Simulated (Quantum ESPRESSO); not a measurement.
# 2H-WTe2, 1 layer, rectangular cell, stepped through strain along the second axis, part 2 of 7

Aim: how the results for 2H-WTe2, 1 layer, rectangular cell change with strain along the second axis.

Quantum ESPRESSO 7.5; plane-wave DFT, PBE, GBRV ultrasoft pseudopotentials.

So far. Step 2 (Variable-cell relaxation of the reference):  The last row is no step: it is a fresh SCF in the final cell with a new plane-wave basis, -1 meV from the row before.

## 3. Relaxing the ions, -4 %

m0.relax.in

```
&control
  prefix = 'm0.relax'
  outdir = './out'
  pseudo_dir = './pseudo'
  nstep = 40
  forc_conv_thr = 0.0003
  calculation = 'relax'
  tstress = .true.
/
&system
  ibrav = 0
  nat = 6
  ntyp = 2
  ecutwfc = 50
  ecutrho = 250
  occupations = 'smearing'
  smearing = 'fd'
  degauss = 0.002
/
&electrons
  conv_thr = 1e-09
  mixing_beta = 0.4
  electron_maxstep = 120
  mixing_mode = 'plain'
/
&ions
/
ATOMIC_SPECIES
  Te  127.6000  te_pbe_v1.uspp.F.UPF
  W   183.8400  w_pbe_v1.2.uspp.F.UPF
CELL_PARAMETERS angstrom
  3.56721192500000 0.00000000000000 0.00000000000000
  0.00000000000000 5.93182316448000 0.00000000000000
  0.00000000000000 0.00000000000000 18.98363184400000
ATOMIC_POSITIONS crystal
  Te  0.999999999900 0.333329876100 0.404193971000
  Te  0.500000000000 0.833330108800 0.404193965800
  W   0.000000000000 0.000006645800 0.500000000000
  W   0.500000000000 0.500006717600 0.500000000000
  Te  0.999999999900 0.333329876100 0.595806029000
  Te  0.500000000000 0.833330108800 0.595806034200
K_POINTS automatic
  8 6 1 0 0 0
```

Launch:

```bash
> OMP_NUM_THREADS=1 mpirun -n 4 pw.x -nk 2 -in m0.relax.in > m0.relax.out
```

What it wrote:

```text
[banner, memory and clock lines left out]
Program PWSCF v.7.5 starts
[citation notice left out]

[...]
Message from routine setup:
[...]
bravais-lattice index     =            0
     lattice parameter (alat)  =       6.7411  a.u.
     unit-cell volume          =    2710.7721 (a.u.)^3
     number of atoms/cell      =            6
     number of atomic types    =            2
     number of electrons       =        52.00
     number of Kohn-Sham states=           31
     kinetic-energy cutoff     =      50.0000  Ry
     charge density cutoff     =     250.0000  Ry
     scf convergence threshold =      1.0E-09
     mixing beta               =       0.4000
     number of iterations used =            8  plain     mixing
     energy convergence thresh.=      1.0E-04
     force convergence thresh. =      3.0E-04
     Exchange-correlation= SLA  PW   PBE  PBE
                           (   1   4   3   4   0   0   0)
     nstep                     =           40

[...]
PseudoPot. # 1 for Te read from file:
     ./pseudo/te_pbe_v1.uspp.F.UPF
     Pseudo is Ultrasoft + core correction, Zval =  6.0
     Generated by new atomic code, or converted to UPF format
     Using radial grid of  891 points,  5 beta functions with:
                l(1) =   0
                l(2) =   0
                l(3) =   1
                l(4) =   1
                l(5) =   2
     Q(r) pseudized with  6 coefficients,  rinner =    1.800   1.800   1.800
                                                       1.800   1.800

     PseudoPot. # 2 for W  read from file:
     ./pseudo/w_pbe_v1.2.uspp.F.UPF
     Pseudo is Ultrasoft + core correction, Zval = 14.0
     Generated by new atomic code, or converted to UPF format
     Using radial grid of  923 points,  8 beta functions with:
                l(1) =   0
                l(2) =   0
                l(3) =   0
                l(4) =   1
                l(5) =   1
                l(6) =   2
                l(7) =   2
                l(8) =   3
     Q(r) pseudized with  6 coefficients,  rinner =    1.350   1.350   1.350
                                                       1.350   1.350   1.350
                                                       1.350

     atomic species   valence    mass     pseudopotential
     Te                6.00   127.60000     Te( 1.00)
     W                14.00   183.84000     W ( 1.00)

      4 Sym. Ops. (no inversion) found

[...]
number of k points=    20  Fermi-Dirac smearing, width (Ry)=  0.0020
[...]
Dense  grid:   180717 G-vectors     FFT dimensions: (  36,  60, 192)

     Smooth grid:   129441 G-vectors     FFT dimensions: (  32,  54, 162)

     Initial potential from superposition of free atoms

     starting charge      51.7985, renormalised to      52.0000

     negative rho (up, down):  1.278E-01 0.000E+00
     Starting wfcs are   42 randomized atomic wfcs

     per-process dynamical memory:   116.4 Mb

     Self-consistent Calculation

     iteration #  1     ecut=    50.00 Ry     beta= 0.40
     Davidson diagonalization with overlap
     ethr =  1.00E-02,  avg # of iterations =  2.0

     Threshold (ethr) on eigenvalues was too large:
     Diagonalizing with lowered threshold

     Davidson diagonalization with overlap
     ethr =  6.29E-04,  avg # of iterations =  1.4

     negative rho (up, down):  1.317E-01 0.000E+00

     total energy              =    -424.16413409 Ry
     estimated scf accuracy    <       0.35314135 Ry

     iteration #  2     ecut=    50.00 Ry     beta= 0.40
[...]
negative rho (up, down):  1.319E-01 0.000E+00

[...]
total energy              =    -424.19812692 Ry
     estimated scf accuracy    <       0.73450422 Ry

     iteration #  3     ecut=    50.00 Ry     beta= 0.40
[...]
negative rho (up, down):  1.359E-01 0.000E+00

[...]
total energy              =    -424.27300015 Ry
     estimated scf accuracy    <       0.01933519 Ry

     iteration #  4     ecut=    50.00 Ry     beta= 0.40
[...]
negative rho (up, down):  1.358E-01 0.000E+00

[...]
total energy              =    -424.28595792 Ry
     estimated scf accuracy    <       0.07220661 Ry

     iteration #  5     ecut=    50.00 Ry     beta= 0.40
[...]
negative rho (up, down):  1.358E-01 0.000E+00

[...]
total energy              =    -424.28291612 Ry
     estimated scf accuracy    <       0.03136687 Ry

     iteration #  6     ecut=    50.00 Ry     beta= 0.40
[...]
negative rho (up, down):  1.363E-01 0.000E+00

[...]
total energy              =    -424.28139332 Ry
     estimated scf accuracy    <       0.01027944 Ry

[...]
iteration # 13     ecut=    50.00 Ry     beta= 0.40
[...]
negative rho (up, down):  1.365E-01 0.000E+00

[...]
total energy              =    -424.28350345 Ry
     estimated scf accuracy    <       0.00000002 Ry

     iteration # 14     ecut=    50.00 Ry     beta= 0.40
[...]
negative rho (up, down):  1.365E-01 0.000E+00

[...]
total energy              =    -424.28350345 Ry
     estimated scf accuracy    <          1.4E-09 Ry

     iteration # 15     ecut=    50.00 Ry     beta= 0.40
[...]
negative rho (up, down):  1.365E-01 0.000E+00

[...]
total energy              =    -424.28350345 Ry
     estimated scf accuracy    <          9.6E-09 Ry

     iteration # 16     ecut=    50.00 Ry     beta= 0.40
[...]
negative rho (up, down):  1.365E-01 0.000E+00

[...]
End of self-consistent calculation

          k = 0.0000 0.0000 0.0000 ( 16199 PWs)   bands (ev):

   -72.9434 -72.9386 -37.2051 -37.1904 -37.1648 -37.1620 -37.1274 -37.0767
   -12.2625 -11.0885  -9.8387  -9.5314  -5.1034  -4.8059  -4.0025  -2.6600
    -1.7407  -1.1871  -0.9944  -0.8546  -0.5720   0.0423   0.0799   0.2269
     0.2415   0.3539   2.9331   3.1147   4.0211   4.0824   4.3083

          k = 0.0000 0.1002 0.0000 ( 16189 PWs)   bands (ev):

   -72.9431 -72.9389 -37.1965 -37.1887 -37.1665 -37.1597 -37.1297 -37.0854
   -12.1504 -11.0130 -10.1033  -9.6848  -4.7372  -4.6776  -3.7157  -2.7357
[...]
ewald contribution        =     515.54587985 Ry

     convergence has been achieved in  16 iterations

     negative rho (up, down):  1.365E-01 0.000E+00

     Forces acting on atoms (cartesian axes, Ry/au):

     atom    1 type  1   force =     0.00000000    0.00727656   -0.01749589
     atom    2 type  1   force =     0.00000000    0.00727588   -0.01749595
     atom    3 type  2   force =     0.00000000   -0.01455231    0.00000000
     atom    4 type  2   force =     0.00000000   -0.01455257    0.00000000
     atom    5 type  1   force =     0.00000000    0.00727656    0.01749589
     atom    6 type  1   force =     0.00000000    0.00727588    0.01749595

     Total force =     0.043125     Total SCF correction =     0.000024

     Computing stress (Cartesian axis) and pressure

     negative rho (up, down):  1.365E-01 0.000E+00
          total   stress  (Ry/bohr**3)                   (kbar)     P=       16.17
   0.00005258   0.00000000   0.00000000            7.73        0.00        0.00
   0.00000000   0.00019200   0.00000000            0.00       28.24        0.00
   0.00000000   0.00000000   0.00008520            0.00        0.00       12.53

     BFGS Geometry Optimization
     Energy error            =      1.9E-03 Ry
     Gradient error          =      1.7E-02 Ry/Bohr

     number of scf cycles    =   1
     number of bfgs steps    =   0

     energy             new  =    -424.2835034503 Ry

     new trust radius        =       0.0189487301 bohr
     new conv_thr            =       0.0000000010 Ry

ATOMIC_POSITIONS (crystal)
Te               0.9999999999        0.3339790171        0.4037062653
Te               0.5000000000        0.8339791891        0.4037062585
W                0.0000000000       -0.0012915642        0.5000000000
W                0.5000000000        0.4987084850        0.5000000000
Te               0.9999999999        0.3339790171        0.5962937347
Te               0.5000000000        0.8339791891        0.5962937415

[...]
NEW-OLD atomic charge density approx. for the potential

     negative rho (up, down):  1.361E-01 0.000E+00

     per-process dynamical memory:   137.9 Mb

[...]
!    total energy              =    -424.28498753 Ry
[...]
Total force =     0.026160     Total SCF correction =     0.000052
[...]
number of bfgs steps    =   1
[...]
energy             new  =    -424.2849875252 Ry
[...]
new trust radius        =       0.0208436031 bohr
[...]
!    total energy              =    -424.28580115 Ry
[...]
Total force =     0.010886     Total SCF correction =     0.000026
[...]
number of bfgs steps    =   2
[...]
energy             new  =    -424.2858011541 Ry
[...]
new trust radius        =       0.0149282455 bohr
[...]
!    total energy              =    -424.28598075 Ry
[...]
Total force =     0.003581     Total SCF correction =     0.000013
[...]
number of bfgs steps    =   3
[...]
energy             new  =    -424.2859807497 Ry
[...]
new trust radius        =       0.0024051939 bohr
[...]
!    total energy              =    -424.28599228 Ry
[...]
Total force =     0.002117     Total SCF correction =     0.000001
[...]
number of bfgs steps    =   4
[...]
energy             new  =    -424.2859922827 Ry
[...]
new trust radius        =       0.0022300435 bohr
[...]
Self-consistent Calculation

     iteration #  1     ecut=    50.00 Ry     beta= 0.40
     Davidson diagonalization with overlap
     ethr =  1.00E-06,  avg # of iterations =  3.0

     Threshold (ethr) on eigenvalues was too large:
     Diagonalizing with lowered threshold

     Davidson diagonalization with overlap
     ethr =  1.27E-09,  avg # of iterations =  5.8

     negative rho (up, down):  1.356E-01 0.000E+00

     total energy              =    -424.28599719 Ry
     estimated scf accuracy    <       0.00000074 Ry

[...]
iteration # 10     ecut=    50.00 Ry     beta= 0.40
[...]
negative rho (up, down):  1.356E-01 0.000E+00

[...]
End of self-consistent calculation

          k = 0.0000 0.0000 0.0000 ( 16199 PWs)   bands (ev):

   -72.9496 -72.9449 -37.1872 -37.1864 -37.1629 -37.1532 -37.1193 -37.0612
   -12.1572 -11.0681  -9.7541  -9.4579  -4.9950  -4.7485  -3.9790  -2.6006
    -1.6441  -1.2366  -0.8492  -0.8297  -0.4392   0.1021   0.1269   0.3049
     0.3247   0.4120   2.9983   3.0740   4.1067   4.1324   4.2305

          k = 0.0000 0.1002 0.0000 ( 16189 PWs)   bands (ev):

   -72.9493 -72.9452 -37.1856 -37.1781 -37.1646 -37.1510 -37.1216 -37.0697
   -12.0463 -10.9907 -10.0167  -9.6185  -4.6255  -4.6200  -3.6799  -2.6818
    -1.5571  -1.3219  -0.8336  -0.7492  -0.7410  -0.0477  -0.0469   0.2670
     0.3436   0.3561   2.8353   2.9380   3.9086   3.9928   4.0060

[...]
the Fermi energy is     1.6802 ev

!    total energy              =    -424.28599737 Ry
     estimated scf accuracy    <          8.4E-13 Ry
     smearing contrib. (-TS)   =      -0.00000000 Ry
     internal energy E=F+TS    =    -424.28599737 Ry

     The total energy is F=E-TS. E is the sum of the following terms:
     one-electron contribution =   -1590.07376426 Ry
     hartree contribution      =     796.95626512 Ry
     xc contribution           =    -140.38263134 Ry
     ewald contribution        =     509.21413311 Ry

     convergence has been achieved in  10 iterations

     negative rho (up, down):  1.356E-01 0.000E+00

     Forces acting on atoms (cartesian axes, Ry/au):

     atom    1 type  1   force =     0.00000000   -0.00008292    0.00006629
     atom    2 type  1   force =     0.00000000   -0.00008277    0.00006634
     atom    3 type  2   force =     0.00000000    0.00016572    0.00000000
     atom    4 type  2   force =     0.00000000    0.00016568    0.00000000
     atom    5 type  1   force =     0.00000000   -0.00008292   -0.00006629
     atom    6 type  1   force =     0.00000000   -0.00008277   -0.00006634

     Total force =     0.000316     Total SCF correction =     0.000002

     Computing stress (Cartesian axis) and pressure

     negative rho (up, down):  1.356E-01 0.000E+00
          total   stress  (Ry/bohr**3)                   (kbar)     P=        8.21
   0.00002618   0.00000000   0.00000000            3.85        0.00        0.00
   0.00000000   0.00014513   0.00000000            0.00       21.35        0.00
   0.00000000   0.00000000  -0.00000389            0.00        0.00       -0.57

     Energy error            =      5.1E-06 Ry
     Gradient error          =      1.7E-04 Ry/Bohr

     bfgs converged in   6 scf cycles and   5 bfgs steps
     (criteria: energy <  1.0E-04 Ry, force <  3.0E-04 Ry/Bohr)

     End of BFGS Geometry Optimization

     Final energy             =    -424.2859973676 Ry

     File ./out/m0.relax.bfgs deleted, as requested
Begin final coordinates

ATOMIC_POSITIONS (crystal)
Te               0.9999999999        0.3345651422        0.4026370630
Te               0.5000000000        0.8345650877        0.4026370462
W                0.0000000000       -0.0024635947        0.5000000000
W                0.5000000000        0.4975364682        0.5000000000
Te               0.9999999999        0.3345651422        0.5973629370
Te               0.5000000000        0.8345650877        0.5973629538
End final coordinates

[...]
```

Wall time 8 min (4 MPI ranks of Arm Neoverse V1, shared host); peak memory 1.6 GiB.

Relaxation path:

| step | energy less that of the first step (eV) | largest force (eV/Å) |
| --- | --- | --- |
| 1 | 0.0000 | 0.4872 |
| 2 | -0.0202 | 0.3127 |
| 3 | -0.0313 | 0.1393 |
| 4 | -0.0337 | 0.0448 |
| 5 | -0.0339 | 0.0302 |
| 6 | -0.0339 | 0.0043 |

The atoms that moved most (Å):

| atom | dx | dy | dz | length |
| --- | --- | --- | --- | --- |
| Te1 | 0.000 | 0.007 | -0.030 | 0.030 |
| Te5 | 0.000 | 0.007 | 0.030 | 0.030 |
| Te6 | 0.000 | 0.007 | 0.030 | 0.030 |
| Te2 | 0.000 | 0.007 | -0.030 | 0.030 |
| W4 | 0.000 | -0.015 | 0.000 | 0.015 |
| W3 | 0.000 | -0.015 | 0.000 | 0.015 |

The relaxation lowers the energy by 6 meV an atom.

Read from the output:

```
free energy  : -5772.7051 eV
Fermi energy : 1.680 eV
```

[end of part 2 of 7]

[Logs are printed without paths, hosts, clocks, repeated set-up lines and the standing remarks that a program may print on its own settings, such as how far it seeks lower states.]

[Hosts, paths, dates, database ids (printed as entryN), source tags and the programs' standing remarks are cut or masked in the printed files.]

[Maps of the electrostatic potential energy from the unnamed code leave out the sawtooth potential of an applied field or a dipole correction, so their vacuum need not be flat; planar profiles and work functions include it.]
